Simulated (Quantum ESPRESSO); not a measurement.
# The valence band of HfO2 as photoemission sees it, part 2 of 17

Wanted: projected DOS of HfO2, weighted into photoemission and X-ray emission spectra, at several levels of theory.

Quantum ESPRESSO 7.5; DFT, PBE, plane waves, ultrasoft GBRV pseudopotentials, scalar-relativistic (the session's first sound run).

So far. Step 2 (The base run: self-consistent run): At this level the gap is 3.77 eV on the k-mesh of the self-consistent run, which can miss the band edges.

## (3) The base run: levels for the DOS

The levels for the density of states are solved on the fixed potential, without another SCF cycle.

File nscf.in:

```
&control
  calculation = 'nscf'
  prefix = 'pes'
  outdir = './tmp'
  pseudo_dir = './pp'
  verbosity = 'high'
/
&system
  ibrav = 0
  nat = 3
  ntyp = 2
  ecutwfc = 40.0
  ecutrho = 200.0
  occupations = 'smearing'
  nbnd = 22
  smearing = 'fd'
  degauss = 0.00147
/
&electrons
  conv_thr = 1.8e-08
  mixing_beta = 0.5
  electron_maxstep = 120
  diago_full_acc = .true.
/
ATOMIC_SPECIES
Hf 178.4900 hf_pbe_v1.uspp.F.UPF
O 15.9990 o_pbe_v1.2.uspp.F.UPF
CELL_PARAMETERS angstrom
 0.000000000 2.557500000 2.557500000
 2.557500000 0.000000000 2.557500000
 2.557500000 2.557500000 0.000000000
ATOMIC_POSITIONS crystal
Hf 0.000000000 0.000000000 0.000000000
O 0.750000000 0.750000000 0.750000000
O 0.250000000 0.250000000 0.250000000
K_POINTS automatic
14 14 14 0 0 0
```

Launch:

```
> OMP_NUM_THREADS=1 mpirun -n 4 pw.x -nk 4 -in nscf.in > nscf.out
```

Log:

```text
[banner, memory and clock lines left out]
Program PWSCF v.7.5 starts

          URL

     Atomic positions and unit cell read from directory:
     ./tmp/pes.save/

     Message from routine setup:
     using ibrav=0 with symmetry is DISCOURAGED, use correct ibrav instead

     G-vector sticks info

     bravais-lattice index     =            0
     lattice parameter (alat)  =       6.8349  a.u.
     unit-cell volume          =     225.7738 (a.u.)^3
     number of atoms/cell      =            3
     number of atomic types    =            2
     number of electrons       =        24.00
     number of Kohn-Sham states=           22
     kinetic-energy cutoff     =      40.0000  Ry
     charge density cutoff     =     200.0000  Ry
     Exchange-correlation= SLA  PW   PBE  PBE
                           (   1   4   3   4   0   0   0)

     celldm(1)=   6.834858  celldm(2)=   0.000000  celldm(3)=   0.000000
     celldm(4)=   0.000000  celldm(5)=   0.000000  celldm(6)=   0.000000

     crystal axes: (cart. coord. in units of alat)
               a(1) = (   0.000000   0.707107   0.707107 )
               a(2) = (   0.707107   0.000000   0.707107 )
               a(3) = (   0.707107   0.707107   0.000000 )

     reciprocal axes: (cart. coord. in units 2 pi/alat)
               b(1) = ( -0.707107  0.707107  0.707107 )
               b(2) = (  0.707107 -0.707107  0.707107 )
               b(3) = (  0.707107  0.707107 -0.707107 )

     PseudoPot. # 1 for Hf read from file:
     ./pp/hf_pbe_v1.uspp.F.UPF
     Pseudo is Ultrasoft + core correction, Zval = 12.0
     Generated by new atomic code, or converted to UPF format
     Using radial grid of  921 points,  8 beta functions with:
                l(1) =   0
                l(2) =   0
                l(3) =   0
                l(4) =   1
                l(5) =   1
                l(6) =   2
                l(7) =   2
                l(8) =   3
     Q(r) pseudized with  6 coefficients,  rinner =    1.200   1.200   1.200
                                                       1.200   1.200   1.200
                                                       1.200

     PseudoPot. # 2 for O  read from file:
     ./pp/o_pbe_v1.2.uspp.F.UPF
     Pseudo is Ultrasoft + core correction, Zval =  6.0
     Generated by new atomic code, or converted to UPF format
     Using radial grid of  737 points,  5 beta functions with:
                l(1) =   0
                l(2) =   0
                l(3) =   1
                l(4) =   1
                l(5) =   2
     Q(r) pseudized with  8 coefficients,  rinner =    0.900   0.900   0.900
                                                       0.900   0.900

     atomic species   valence    mass     pseudopotential
     Hf               12.00   178.49000     Hf( 1.00)
     O                 6.00    15.99900     O ( 1.00)

     48 Sym. Ops., with inversion, found

                                    s                        frac. trans.

      isym =  1     identity

 cryst.   s( 1) = (     1          0          0      )
                  (     0          1          0      )
                  (     0          0          1      )

 cart.    s( 1) = (  1.0000000 -0.0000000  0.0000000 )
                  ( -0.0000000  1.0000000  0.0000000 )
                  ( -0.0000000  0.0000000  1.0000000 )

      isym =  2     180 deg rotation - cart. axis [0,0,1]

 cryst.   s( 2) = (     0          1         -1      )
                  (     1          0         -1      )
                  (     0          0         -1      )

 cart.    s( 2) = ( -1.0000000  0.0000000  0.0000000 )
                  (  0.0000000 -1.0000000  0.0000000 )
                  (  0.0000000 -0.0000000  1.0000000 )

      isym =  3     180 deg rotation - cart. axis [0,1,0]

 cryst.   s( 3) = (     0         -1          1      )
                  (     0         -1          0      )
                  (     1         -1          0      )

 cart.    s( 3) = ( -1.0000000 -0.0000000 -0.0000000 )
                  (  0.0000000  1.0000000 -0.0000000 )
                  (  0.0000000  0.0000000 -1.0000000 )

      isym =  4     180 deg rotation - cart. axis [1,0,0]

 cryst.   s( 4) = (    -1          0          0      )
                  (    -1          0          1      )
                  (    -1          1          0      )

 cart.    s( 4) = (  1.0000000  0.0000000 -0.0000000 )
                  ( -0.0000000 -1.0000000 -0.0000000 )
                  ( -0.0000000 -0.0000000 -1.0000000 )

      isym =  5     180 deg rotation - cart. axis [1,1,0]

 cryst.   s( 5) = (    -1          0          1      )
[...]
cart.    s( 5) = ( -0.0000000  1.0000000 -0.0000000 )
[...]
isym =  6     180 deg rotation - cart. axis [1,-1,0]

 cryst.   s( 6) = (     0         -1          0      )
[...]
cart.    s( 6) = (  0.0000000 -1.0000000 -0.0000000 )
[...]
isym =  7      90 deg rotation - cart. axis [0,0,-1]

 cryst.   s( 7) = (     0          1          0      )
[...]
cart.    s( 7) = (  0.0000000  1.0000000  0.0000000 )
[...]
isym =  8      90 deg rotation - cart. axis [0,0,1]

 cryst.   s( 8) = (     1          0         -1      )
[...]
cart.    s( 8) = ( -0.0000000 -1.0000000  0.0000000 )
[...]
isym =  9     180 deg rotation - cart. axis [1,0,1]

 cryst.   s( 9) = (    -1          1          0      )
[...]
cart.    s( 9) = (  0.0000000  0.0000000  1.0000000 )
[...]
isym = 10     180 deg rotation - cart. axis [-1,0,1]

 cryst.   s(10) = (     0          0         -1      )
[...]
cart.    s(10) = ( -0.0000000  0.0000000 -1.0000000 )
[...]
isym = 11      90 deg rotation - cart. axis [0,1,0]

 cryst.   s(11) = (     0          0          1      )
[...]
cart.    s(11) = ( -0.0000000 -0.0000000  1.0000000 )
[...]
isym = 12      90 deg rotation - cart. axis [0,-1,0]

 cryst.   s(12) = (     1         -1          0      )
[...]
cart.    s(12) = (  0.0000000 -0.0000000 -1.0000000 )
[...]
isym = 13     180 deg rotation - cart. axis [0,1,1]

 cryst.   s(13) = (     1          0          0      )
[...]
cart.    s(13) = ( -1.0000000  0.0000000 -0.0000000 )
[...]
isym = 14     180 deg rotation - cart. axis [0,1,-1]

 cryst.   s(14) = (    -1          0          0      )
[...]
cart.    s(14) = ( -1.0000000 -0.0000000  0.0000000 )
[...]
occupation numbers
[...]
0.0000   0.0000   0.0000   0.0000   0.0000   0.0000

          k = 0.2525 0.2525-0.2525 (   962 PWs)   bands (ev):

[...]
21.2358  21.4339  23.9002  29.4853  29.4853  33.6092

     occupation numbers
[...]
0.0000   0.0000   0.0000   0.0000   0.0000   0.0000

          k = 0.3030 0.3030-0.3030 (   963 PWs)   bands (ev):

[...]
21.1850  21.2159  24.0809  30.4578  30.4578  33.5072

     occupation numbers
[...]
0.0000   0.0000   0.0000   0.0000   0.0000   0.0000

          k =-0.3536-0.3536 0.3536 (   960 PWs)   bands (ev):

[...]
21.1748  21.1748  24.2339  30.8736  30.8736  33.7823

     occupation numbers
[...]
0.0000   0.0000   0.0000   0.0000   0.0000   0.0000

          k = 0.1010-0.0000 0.0000 (   945 PWs)   bands (ev):

[...]
occupation numbers
[...]
k = 0.1515 0.0505-0.0505 (   947 PWs)   bands (ev):

[...]
occupation numbers
[...]
k = 0.2020 0.1010-0.1010 (   953 PWs)   bands (ev):

[...]
occupation numbers
[...]
k = 0.2525 0.1515-0.1515 (   957 PWs)   bands (ev):

[...]
occupation numbers
[...]
k = 0.3030 0.2020-0.2020 (   967 PWs)   bands (ev):

[...]
occupation numbers
[...]
k = 0.3536 0.2525-0.2525 (   961 PWs)   bands (ev):

[...]
occupation numbers
[...]
k =-0.3030-0.4041 0.4041 (   968 PWs)   bands (ev):

[...]
occupation numbers
[...]
k =-0.2525-0.3536 0.3536 (   967 PWs)   bands (ev):

[...]
occupation numbers
[...]
k =-0.2020-0.3030 0.3030 (   956 PWs)   bands (ev):

[...]
k =-0.1515-0.2525 0.2525 (   957 PWs)   bands (ev):

[...]
k =-0.1010-0.2020 0.2020 (   954 PWs)   bands (ev):

[...]
k =-0.0505-0.1515 0.1515 (   950 PWs)   bands (ev):

[...]
k = 0.0000-0.1010 0.1010 (   947 PWs)   bands (ev):

[...]
k = 0.2020-0.0000 0.0000 (   950 PWs)   bands (ev):

[...]
k = 0.2525 0.0505-0.0505 (   957 PWs)   bands (ev):

[...]
k = 0.3030 0.1010-0.1010 (   957 PWs)   bands (ev):

[...]
k = 0.3536 0.1515-0.1515 (   962 PWs)   bands (ev):

[...]
k = 0.4041 0.2020-0.2020 (   965 PWs)   bands (ev):

[...]
k =-0.2525-0.4546 0.4546 (   962 PWs)   bands (ev):

[...]
k =-0.2020-0.4041 0.4041 (   973 PWs)   bands (ev):

[...]
k =-0.1515-0.3536 0.3536 (   966 PWs)   bands (ev):

[...]
k =-0.1010-0.3030 0.3030 (   963 PWs)   bands (ev):

[...]
k =-0.0505-0.2525 0.2525 (   960 PWs)   bands (ev):

[...]
k =-0.0000-0.2020 0.2020 (   957 PWs)   bands (ev):

[...]
k = 0.3030-0.0000 0.0000 (   966 PWs)   bands (ev):

[...]
k = 0.3536 0.0505-0.0505 (   974 PWs)   bands (ev):

[...]
k =-0.2020-0.5051 0.5051 (   966 PWs)   bands (ev):

[...]
k =-0.1515-0.4546 0.4546 (   971 PWs)   bands (ev):

[...]
k =-0.1010-0.4041 0.4041 (   965 PWs)   bands (ev):

[...]
k = 0.4041-0.0000 0.0000 (   966 PWs)   bands (ev):

[...]
k = 0.0000-0.4041 0.4041 (   963 PWs)   bands (ev):

[...]
k = 0.5556 0.0505-0.0505 (   973 PWs)   bands (ev):

[...]
k = 0.0000-0.5051 0.5051 (   969 PWs)   bands (ev):

[...]
k = 0.6061-0.0000 0.0000 (   978 PWs)   bands (ev):

[...]
k =-0.7071 0.0000 0.0000 (   982 PWs)   bands (ev):

[...]
k = 0.2020 0.1010 0.0000 (   950 PWs)   bands (ev):

[...]
k = 0.2525 0.1515-0.0505 (   956 PWs)   bands (ev):

[...]
k = 0.3030 0.2020-0.1010 (   961 PWs)   bands (ev):

[...]
k = 0.3536 0.2525-0.1515 (   961 PWs)   bands (ev):

[...]
k = 0.3030 0.1010 0.0000 (   964 PWs)   bands (ev):

[...]
k = 0.3536 0.1515-0.0505 (   964 PWs)   bands (ev):

[...]
k = 0.4041 0.2020-0.1010 (   966 PWs)   bands (ev):

[...]
k = 0.4041 0.1010-0.0000 (   973 PWs)   bands (ev):

[...]
k = 0.4546 0.1515-0.0505 (   969 PWs)   bands (ev):

[...]
k = 0.5051 0.1010 0.0000 (   968 PWs)   bands (ev):

[...]
k = 0.0000-0.4041 0.5051 (   970 PWs)   bands (ev):

[...]
k = 0.0000-0.5051 0.6061 (   964 PWs)   bands (ev):

[...]
k =-0.7071 0.1010 0.0000 (   962 PWs)   bands (ev):

[...]
k = 0.4041 0.2020 0.0000 (   968 PWs)   bands (ev):

[...]
k =-0.1010-0.4041 0.6061 (   965 PWs)   bands (ev):

[...]
k =-0.0505-0.3536 0.5556 (   967 PWs)   bands (ev):

[...]
k =-0.0000-0.3030 0.5051 (   964 PWs)   bands (ev):

[...]
occupation numbers
[...]
k =-0.1010-0.5051 0.7071 (   970 PWs)   bands (ev):

[...]
occupation numbers
[...]
k =-0.0505-0.4546 0.6566 (   965 PWs)   bands (ev):

[...]
occupation numbers
[...]
k =-0.0000-0.4041 0.6061 (   965 PWs)   bands (ev):

[...]
occupation numbers
[...]
k =-0.7071 0.2020-0.0000 (   970 PWs)   bands (ev):

[...]
20.0927  25.0521  25.9384  26.1220  28.7486  30.4528

     occupation numbers
[...]
0.0000   0.0000   0.0000   0.0000   0.0000   0.0000

          k =-0.1010-0.4041 0.7071 (   968 PWs)   bands (ev):

[...]
20.2245  24.2057  25.5610  28.0550  28.0848  31.4411

     occupation numbers
[...]
0.0000   0.0000   0.0000   0.0000   0.0000   0.0000

          k =-0.0505-0.3536 0.6566 (   962 PWs)   bands (ev):

   -49.1804 -17.9495 -17.9302 -17.7843  -4.6783  -4.6277   6.9264   7.1157
     9.3947   9.5557  10.7316  11.7140  16.7468  17.1006  18.9274  19.0491
    20.1925  24.5103  25.5888  27.8599  27.9611  31.8869

     occupation numbers
     1.0000   1.0000   1.0000   1.0000   1.0000   1.0000   1.0000   1.0000
     1.0000   1.0000   1.0000   1.0000   0.0000   0.0000   0.0000   0.0000
     0.0000   0.0000   0.0000   0.0000   0.0000   0.0000

          k =-0.7071 0.3030-0.0000 (   968 PWs)   bands (ev):

   -49.1802 -17.9738 -17.9073 -17.7906  -4.6824  -4.6063   6.6514   7.3176
     9.3142   9.7393  10.6716  11.8348  16.6939  17.1669  18.8004  19.0896
    20.1402  24.7992  25.7492  27.1759  28.1403  31.3484

     occupation numbers
     1.0000   1.0000   1.0000   1.0000   1.0000   1.0000   1.0000   1.0000
     1.0000   1.0000   1.0000   1.0000   0.0000   0.0000   0.0000   0.0000
     0.0000   0.0000   0.0000   0.0000   0.0000   0.0000

     the Fermi energy is    13.8978 ev
     (compare with:    14.0157 eV, computed in scf)

     XML data file, pseudopotentials, collected wavefunctions

                                        0.00s GPU  (     784 calls)
```

Elapsed: 7.2 s, on 4 MPI ranks of Intel Xeon Platinum 8259CL at 2.50GHz (Skylake/Cascade Lake), shared host.

Numbers from this step:

```yaml
fermi_energy: 13.90 eV
```

(Part 2 of 17 ends here.)

[Logs are printed without paths, hosts, clocks, repeated set-up lines and the standing remarks that a program may print on its own settings, such as how far it seeks lower states.]

[Hosts, paths, dates, database ids (printed as entryN), source tags and the programs' standing remarks are cut or masked in the printed files.]

[Maps of the electrostatic potential energy from the unnamed code leave out the sawtooth potential of an applied field or a dipole correction, so their vacuum need not be flat; work functions include it.]

[Peak lists hold at most the 14 tallest peaks of each spectrum; further lines can be left out.]
